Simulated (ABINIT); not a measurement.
# A GW run on CdWO4 (P2/c) in ABINIT, with inputs changed

A base run on CdWO4 (P2/c), then changed inputs.

Method: LDA and many-body steps on it, plane waves, in ABINIT 10.8.3.

## Step 1: The structure

Symmetry: P2/c, No. 13, monoclinic system. Conventional cell: a = 5.040 Å, b = 5.870 Å, c = 5.084 Å, α = 90.00°, β = 91.48°, γ = 90.00°. Nearest to Cd lie 6 O at 2.20 to 2.43 Å. Nearest to W lie 6 O at 1.78 to 2.15 Å. Nearest to O lie 2 W at 1.92 to 2.15 Å and 1 Cd at 2.20 Å. Nearest to O lie 1 W at 1.78 Å and 2 Cd at 2.28 to 2.43 Å. Farther neighbours and most contacts between anions are not listed.

The cell and positions come from the Crystallography Open Database and are kept as given unless a step says otherwise. Spin-orbit coupling is left out unless a step names it.

## Step 2: Screening, 2×2×2 mesh, 150 bands, screening to 108.8 eV

This step: ABINIT 10.8.3; RPA screening on LDA, plane waves, norm-conserving pseudopotentials.

The RPA dielectric matrix is built and inverted for each q.

Input file run.abi:

```
acell 3*1.0 Angstrom
rprim 
  5.040000000000 -0.000000000000 -0.000000000000
  -0.000000000000 5.870100000000 -0.000000000000
  -0.130957318200 -0.000000000000 5.082413107100
ntypat 3
znucl 48 74 8
natom 12
typat 1 1 2 2 3 3 3 3 3 3 3 3
xred 
  0.500000000000 0.697290000000 0.250000000000
  0.500000000000 0.302710000000 0.750000000000
  -0.000000000000 0.178550000000 0.250000000000
  -0.000000000000 0.821450000000 0.750000000000
  0.201800000000 0.095500000000 0.950400000000
  0.798200000000 0.095500000000 0.549600000000
  0.798200000000 0.904500000000 0.049600000000
  0.201800000000 0.904500000000 0.450400000000
  0.242000000000 0.370300000000 0.383900000000
  0.758000000000 0.370300000000 0.116100000000
  0.758000000000 0.629700000000 0.616100000000
  0.242000000000 0.629700000000 0.883900000000
pp_dirpath "pseudos"
pseudos "Cd.upf, W.upf, O.upf"
ecut 47
ngkpt 2 2 2
nshiftk 1
shiftk 0 0 0
kptopt 1
chksymbreak 0
istwfk *1
occopt 1
irdwfk 1
optdriver 3
nband 150
ecuteps 4
inclvkb 2
awtr 1
symchi 1
indata_prefix "in"
outdata_prefix "out"
tmpdata_prefix "tmp"
```

Launch:

```
> OMP_NUM_THREADS=1 mpirun -n 16 abinit run.abi > log
```

The program printed:

```text
.Version 10.8.3 of ABINIT. v10.8.2 released Aug 2026.

 Symmetries : space group P2/c (# 13); Bravais mP (primitive monocl.)
[... echo of the input left out ...]
== DATASET  1 ==================================================================
-   mpi_nproc: 16, omp_nthreads: 1 (-1 if OMP is not activated)

--- !DatasetInfo
iteration_state: {dtset: 1, }
dimensions: {natom: 12, nkpt: 8, mband: 150, nsppol: 1, nspinor: 1, nspden: 1, mpw: 15656, }
cutoff_energies: {ecut:  47.0, pawecutdg:  -1.0, }
electrons: {nelect:   1.16000000E+02, charge:   0.00000000E+00, occopt:   1.00000000E+00, tsmear:   1.00000000E-02, }

 SCREENING: Calculation of the susceptibility and dielectric matrices

 Based on a program developped by R.W. Godby, V. Olevano, G. Onida, and L. Reining.
 Incorporated in ABINIT by V. Olevano, G.-M. Rignanese, and M. Torrent.
.Using double precision arithmetic ; gwpc =  8

[... cell and pseudopotentials left out ...]
--------------------------------------------------------------------------------

 ==== K-mesh for the wavefunctions ====
 Number of points in the irreducible wedge :     8
[... list of points left out ...]
 Together with  4 symmetry operations and time-reversal symmetry
 yields     8 points in the full Brillouin Zone.

 ==== Q-mesh for the screening function ====
 Number of points in the irreducible wedge :     8
[... list of points left out ...]
 Together with  4 symmetry operations and time-reversal symmetry
 yields     8 points in the full Brillouin Zone.

 setmesh: FFT mesh size selected  =    40x   45x   40
          total number of points  =        72000

 vcoul_init : cutoff-mode = AUXILIARY_FUNCTION
 q-points for optical limit:   1
     1)      0.000010    0.000020    0.000030

- screening: taking advantage of time-reversal symmetry
- Maximum band index for partially occupied states nbvw = 58
- Remaining bands to be divided among processors   nbcw = 92
- Number of bands treated by each node ~5

 Number of electrons calculated from density =  116.0000; Expected =  116.0000
 average of density, n =  0.114318
 r_s =    1.2782
 omega_plasma =   32.6147 [eV]

 calculating chi0 at frequencies [eV] :
  1    0.000000E+00    0.000000E+00
  2    0.000000E+00    3.261469E+01

--------------------------------------------------------------------------------
  q-point number  1        q = ( 0.000000, 0.000000, 0.000000) [r.l.u.]
--------------------------------------------------------------------------------
[... chi0 elements left out ...]
 For q-point:  0.000010 0.000020 0.000030
  dielectric constant =   5.0225
  dielectric constant without local fields =   5.6609

  Average fulfillment of the sum rule on Im[epsilon] for q-point    1 :     39.06  [%]
[... wings left out ...]
  q-point number  2        q = ( 0.500000, 0.000000, 0.000000) [r.l.u.]
--------------------------------------------------------------------------------
[... chi0 elements left out ...]
  Average fulfillment of the sum rule on Im[epsilon] for q-point    2 :     45.30  [%]

 [... 6 further q-points ...]
```

Wall time 3.1 min (16 MPI ranks of AMD EPYC 7R43, shared host); peak memory 17 GiB; 49 min of CPU time.

This step gave:

```yaml
eps_infinity_with_local_fields_on_this_mesh_along_the_program_s_q_direction: 5.022
the_same_without_local_fields: 5.661
plasma_frequency: 32.61 eV
plane_waves_in_the_screening_matrix: 385
```

Local fields lower ε∞ by 11 %. On a Γ-centred mesh this coarse the value itself is usually too large, while a short band sum pulls it down.

## Step 3: Base

The self-energy is evaluated for the states that the input lists, and the levels follow from it, in one-shot runs by the linearised quasiparticle equation.

This step: G0W0 on LDA, plane waves, norm-conserving pseudopotentials.

run.abi, as its differences from that of step 2:

```diff
@@ -33,8 +33,17 @@
 irdwfk 1
-optdriver 3
+optdriver 4
 nband 150
+gwcalctyp 0
+ecutsigx 47
+symsigma 1
+nkptgw 2
+kptgw 
+  0.0000000000 0.5000000000 0.0000000000
+  0.0000000000 0.0000000000 0.0000000000
+bdgw 
+  57 61
+  57 60
 ecuteps 4
-inclvkb 2
-awtr 1
-symchi 1
+irdscr 1
+ppmodel 1
 indata_prefix "in"
```

The program printed:

```text
.Version 10.8.3 of ABINIT. v10.8.2 released Aug 2026.

 Symmetries : space group P2/c (# 13); Bravais mP (primitive monocl.)
[... echo of the input left out ...]
== DATASET  1 ==================================================================
-   mpi_nproc: 16, omp_nthreads: 1 (-1 if OMP is not activated)

--- !DatasetInfo
iteration_state: {dtset: 1, }
dimensions: {natom: 12, nkpt: 8, mband: 150, nsppol: 1, nspinor: 1, nspden: 1, mpw: 15656, }
cutoff_energies: {ecut:  47.0, pawecutdg:  -1.0, }
electrons: {nelect:   1.16000000E+02, charge:   0.00000000E+00, occopt:   1.00000000E+00, tsmear:   1.00000000E-02, }

 SIGMA: Calculation of the GW corrections

 Based on a program developped by R.W. Godby, V. Olevano, G. Onida, and L. Reining.
 Incorporated in ABINIT by V. Olevano, G.-M. Rignanese, and M. Torrent.
.Using double precision arithmetic ; gwpc =  8

[... cell and pseudopotentials left out ...]
--------------------------------------------------------------------------------

 ==== K-mesh for the wavefunctions ====
 Number of points in the irreducible wedge :     8
[... list of points left out ...]
 Together with  4 symmetry operations and time-reversal symmetry
 yields     8 points in the full Brillouin Zone.

 ==== Q-mesh for screening function ====
 Number of points in the irreducible wedge :     8
[... list of points left out ...]
 Together with  4 symmetry operations and time-reversal symmetry
 yields     8 points in the full Brillouin Zone.

 vcoul_init : cutoff-mode = AUXILIARY_FUNCTION
 q-points for optical limit:   1
     1)      0.000010    0.000020    0.000030
 setmesh: FFT mesh size selected  =    60x   72x   60
          total number of points  =       259200

 Number of electrons calculated from density =  116.0000; Expected =  116.0000
 average of density, n =  0.114318
 r_s =    1.2782
 omega_plasma =   32.6147 [eV]

 === KS Band Gaps ===
  >>>> For spin  1
   Minimum direct gap =   2.9976 [eV], located at k-point      :   0.0000  0.5000  0.0000
   Fundamental gap    =   2.9976 [eV], Top of valence bands at :   0.0000  0.5000  0.0000
                                       Bottom of conduction at :   0.0000  0.5000  0.0000
 SIGMA fundamental parameters:
 PLASMON POLE MODEL  1
 number of plane-waves for SigmaX                15641
 number of plane-waves for SigmaC and W            385
 number of plane-waves for wavefunctions         15641
 number of bands                                   150
 number of independent spin polarizations            1
 number of spinorial components                      1
 number of k-points in IBZ                           8
 number of q-points in IBZ                           8
 number of symmetry operations                       4
 number of k-points in BZ                            8
 number of q-points in BZ                            8
 number of frequencies for dSigma/dE                 9
 frequency step for dSigma/dE [eV]                0.25
 number of omega for Sigma on real axis              0
 max omega for Sigma on real axis  [eV]           0.00
 zcut for avoiding poles [eV]                     0.10

 EPSILON^-1 parameters (SCR file):
 dimension of the eps^-1 matrix on file            385
 dimension of the eps^-1 matrix used               385
 number of plane-waves for wavefunctions         15641
 number of bands                                   150
 number of q-points in IBZ                           8
 number of frequencies                               2
 number of real frequencies                          1
 number of imag frequencies                          1

 matrix elements of self-energy operator (all in [eV])

 Perturbative Calculation

--- !SelfEnergy_ee
iteration_state: {dtset: 1, }
kpoint     : [   0.000,    0.500,    0.000, ]
spin       : 1
KS_gap     :    2.998
QP_gap     :    4.963
Delta_QP_KS:    1.965
data: !SigmaeeData |
     Band     E0 <VxcDFT>   SigX SigC(E0)      Z dSigC/dE  Sig(E)    E-E0       E
       57   4.958 -19.439 -24.445   5.078   0.776  -0.288 -19.383   0.056   5.014
       58   5.524 -20.960 -25.788   4.955   0.786  -0.272 -20.860   0.100   5.623
       59   8.521 -17.109 -11.449  -3.163   0.827  -0.209 -15.044   2.065  10.586
       60   9.410 -16.657 -11.695  -3.147   0.822  -0.217 -15.165   1.492  10.902
       61   9.411 -18.189 -11.695  -3.147   0.822  -0.217 -15.438   2.751  12.163

--- !SelfEnergy_ee
iteration_state: {dtset: 1, }
kpoint     : [   0.000,    0.000,    0.000, ]
spin       : 1
KS_gap     :    3.643
QP_gap     :    5.605
Delta_QP_KS:    1.962
data: !SigmaeeData |
     Band     E0 <VxcDFT>   SigX SigC(E0)      Z dSigC/dE  Sig(E)    E-E0       E
       57   5.217 -19.763 -24.770   5.118   0.776  -0.288 -19.677   0.087   5.304
       58   5.262 -20.830 -25.536   4.808   0.788  -0.269 -20.749   0.081   5.343
       59   8.904 -17.169 -11.869  -2.817   0.823  -0.215 -15.125   2.043  10.948
       60   9.354 -18.087 -12.337  -3.081   0.818  -0.222 -15.903   2.184  11.538

== END DATASET(S) ==============================================================
================================================================================

 -outvars: echo values of variables after computation  --------
           etotal      0.0000000000E+00
            nband         150
             nkpt           8
          spgroup          13
 [... the other variables as echoed above ...]

 Calculation completed.
```

The job ended after 20 s (16 MPI ranks; peak memory 5.7 GiB; 5.2 min of CPU time).

Numbers from this step:

| Item | Value |
| --- | --- |
| G0W0 gap on the points computed | 4.963 eV |
| starting gap on the mesh | 2.998 eV |
| k of the valence top | 0, 0.5, 0 |
| k of the conduction bottom | 0, 0.5, 0 |
| Z at the valence top | 0.786 |
| Z at the conduction bottom | 0.827 |
| least direct G0W0 gap on the computed points | 4.963 eV |

The gap on the mesh goes from 3.00 eV to 4.96 eV, a correction of +1.97 eV.

## Step 4: Fewer bands in the self-energy

run.abi, as its differences from that of step 3:

```diff
@@ -34,3 +34,3 @@
 optdriver 4
-nband 150
+nband 78
 gwcalctyp 0
```

The program printed:

```text
.Version 10.8.3 of ABINIT. v10.8.2 released Aug 2026.

 Symmetries : space group P2/c (# 13); Bravais mP (primitive monocl.)
[... echo of the input left out ...]
== DATASET  1 ==================================================================
-   mpi_nproc: 16, omp_nthreads: 1 (-1 if OMP is not activated)

--- !DatasetInfo
iteration_state: {dtset: 1, }
dimensions: {natom: 12, nkpt: 8, mband: 78, nsppol: 1, nspinor: 1, nspden: 1, mpw: 15656, }
cutoff_energies: {ecut:  47.0, pawecutdg:  -1.0, }
electrons: {nelect:   1.16000000E+02, charge:   0.00000000E+00, occopt:   1.00000000E+00, tsmear:   1.00000000E-02, }

 SIGMA: Calculation of the GW corrections

 Based on a program developped by R.W. Godby, V. Olevano, G. Onida, and L. Reining.
 Incorporated in ABINIT by V. Olevano, G.-M. Rignanese, and M. Torrent.
.Using double precision arithmetic ; gwpc =  8

[... cell and pseudopotentials left out ...]
--------------------------------------------------------------------------------

 ==== K-mesh for the wavefunctions ====
 Number of points in the irreducible wedge :     8
[... list of points left out ...]
 Together with  4 symmetry operations and time-reversal symmetry
 yields     8 points in the full Brillouin Zone.

 ==== Q-mesh for screening function ====
 Number of points in the irreducible wedge :     8
[... list of points left out ...]
 Together with  4 symmetry operations and time-reversal symmetry
 yields     8 points in the full Brillouin Zone.

 vcoul_init : cutoff-mode = AUXILIARY_FUNCTION
 q-points for optical limit:   1
     1)      0.000010    0.000020    0.000030
 setmesh: FFT mesh size selected  =    60x   72x   60
          total number of points  =       259200

 Number of electrons calculated from density =  116.0000; Expected =  116.0000
[...]
number of omega for Sigma on real axis              0
 max omega for Sigma on real axis  [eV]           0.00
 zcut for avoiding poles [eV]                     0.10

 EPSILON^-1 parameters (SCR file):
 dimension of the eps^-1 matrix on file            385
 dimension of the eps^-1 matrix used               385
 number of plane-waves for wavefunctions         15641
 number of bands                                   150
 number of q-points in IBZ                           8
 number of frequencies                               2
 number of real frequencies                          1
 number of imag frequencies                          1

 matrix elements of self-energy operator (all in [eV])

 Perturbative Calculation

--- !SelfEnergy_ee
iteration_state: {dtset: 1, }
kpoint     : [   0.000,    0.500,    0.000, ]
spin       : 1
KS_gap     :    2.998
QP_gap     :    5.172
Delta_QP_KS:    2.175
data: !SigmaeeData |
     Band     E0 <VxcDFT>   SigX SigC(E0)      Z dSigC/dE  Sig(E)    E-E0       E
       57   4.958 -19.439 -24.445   5.717   0.784  -0.276 -18.882   0.557   5.516
       58   5.524 -20.960 -25.788   5.613   0.794  -0.259 -20.337   0.623   6.147
       59   8.521 -17.109 -11.449  -2.324   0.839  -0.192 -14.311   2.798  11.319
[...]
--- !SelfEnergy_ee
iteration_state: {dtset: 1, }
kpoint     : [   0.000,    0.000,    0.000, ]
spin       : 1
KS_gap     :    3.643
QP_gap     :    5.818
Delta_QP_KS:    2.175
data: !SigmaeeData |
     Band     E0 <VxcDFT>   SigX SigC(E0)      Z dSigC/dE  Sig(E)    E-E0       E
[...]
59   8.904 -17.169 -11.869  -1.986   0.835  -0.198 -14.402   2.767  11.671
       60   9.354 -18.087 -12.337  -2.235   0.830  -0.205 -15.171   2.916  12.271

== END DATASET(S) ==============================================================
================================================================================

 -outvars: echo values of variables after computation  --------
           etotal      0.0000000000E+00
            nband          78
             nkpt           8
          spgroup          13
 [... the other variables as echoed above ...]

 Calculation completed.
```

It took 13 s on 16 MPI ranks; peak memory 5.2 GiB.

Numbers from this step:

- G0W0 gap on the points computed: 5.172 eV
- starting gap on the mesh: 2.998 eV
- k of the valence top: 0, 0.5, 0
- k of the conduction bottom: 0, 0.5, 0
- Z at the valence top: 0.794
- Z at the conduction bottom: 0.839
- least direct G0W0 gap on the computed points: 5.172 eV

## Step 5: No symmetry in the self-energy

run.abi, as its differences from that of step 4:

```diff
@@ -34,6 +34,6 @@
 optdriver 4
-nband 78
+nband 150
 gwcalctyp 0
 ecutsigx 47
-symsigma 1
+symsigma 0
 nkptgw 2
```

The program printed:

```text
.Version 10.8.3 of ABINIT. v10.8.2 released Aug 2026.

 Symmetries : space group P2/c (# 13); Bravais mP (primitive monocl.)
[... echo of the input left out ...]
== DATASET  1 ==================================================================
-   mpi_nproc: 16, omp_nthreads: 1 (-1 if OMP is not activated)

--- !DatasetInfo
iteration_state: {dtset: 1, }
dimensions: {natom: 12, nkpt: 8, mband: 150, nsppol: 1, nspinor: 1, nspden: 1, mpw: 15656, }
cutoff_energies: {ecut:  47.0, pawecutdg:  -1.0, }
[...]
Band     E0 <VxcDFT>   SigX SigC(E0)      Z dSigC/dE  Sig(E)    E-E0       E
[...]
59   8.904 -17.169 -11.869  -2.817   0.823  -0.215 -15.125   2.043  10.948
       60   9.354 -18.087 -12.337  -3.081   0.818  -0.222 -15.903   2.184  11.538

== END DATASET(S) ==============================================================
================================================================================

 -outvars: echo values of variables after computation  --------
           etotal      0.0000000000E+00
            nband         150
             nkpt           8
          spgroup          13
 [... the other variables as echoed above ...]

 Calculation completed.
```

It took 22 s on 16 MPI ranks; peak memory 5.5 GiB; 5.5 min of CPU time.

This step gave:

| Property | Result |
| --- | --- |
| G0W0 gap on the points computed | 4.963 eV |
| starting gap on the mesh | 2.998 eV |
| k of the valence top | 0, 0.5, 0 |
| k of the conduction bottom | 0, 0.5, 0 |
| least direct G0W0 gap on the computed points | 4.963 eV |

Against G0W0 in ABINIT (2×2×2 mesh, 150 bands, screening to 108.8 eV, Godby-Needs plasmon pole), the gap moves by +0.000 eV.

[end of part 1 of 2]

[Paths, hosts, dates, memory and timing lines, banners, echoed tables and standing remarks are left out of the program output.]

[Logs are printed without paths, hosts, clocks, repeated set-up lines and the standing remarks that a program may print on its own settings, such as how far it seeks lower states.]

[Runs of the session that timed out or met a known fault of the program may be left out.]

[Hosts, paths, dates, database ids (printed as entryN), source tags and the programs' standing remarks are cut or masked in the printed files.]

[G0W0 gaps are taken among the corrected bands and points alone; a level outside them can change the order at an edge.]

[Where the unnamed code stands beside ABINIT at settings called matched, ABINIT's density can come from a denser mesh and the files from another edition; pairs whose starting gaps differed by over 0.03 eV were left out, so agreement reads better than it is.]
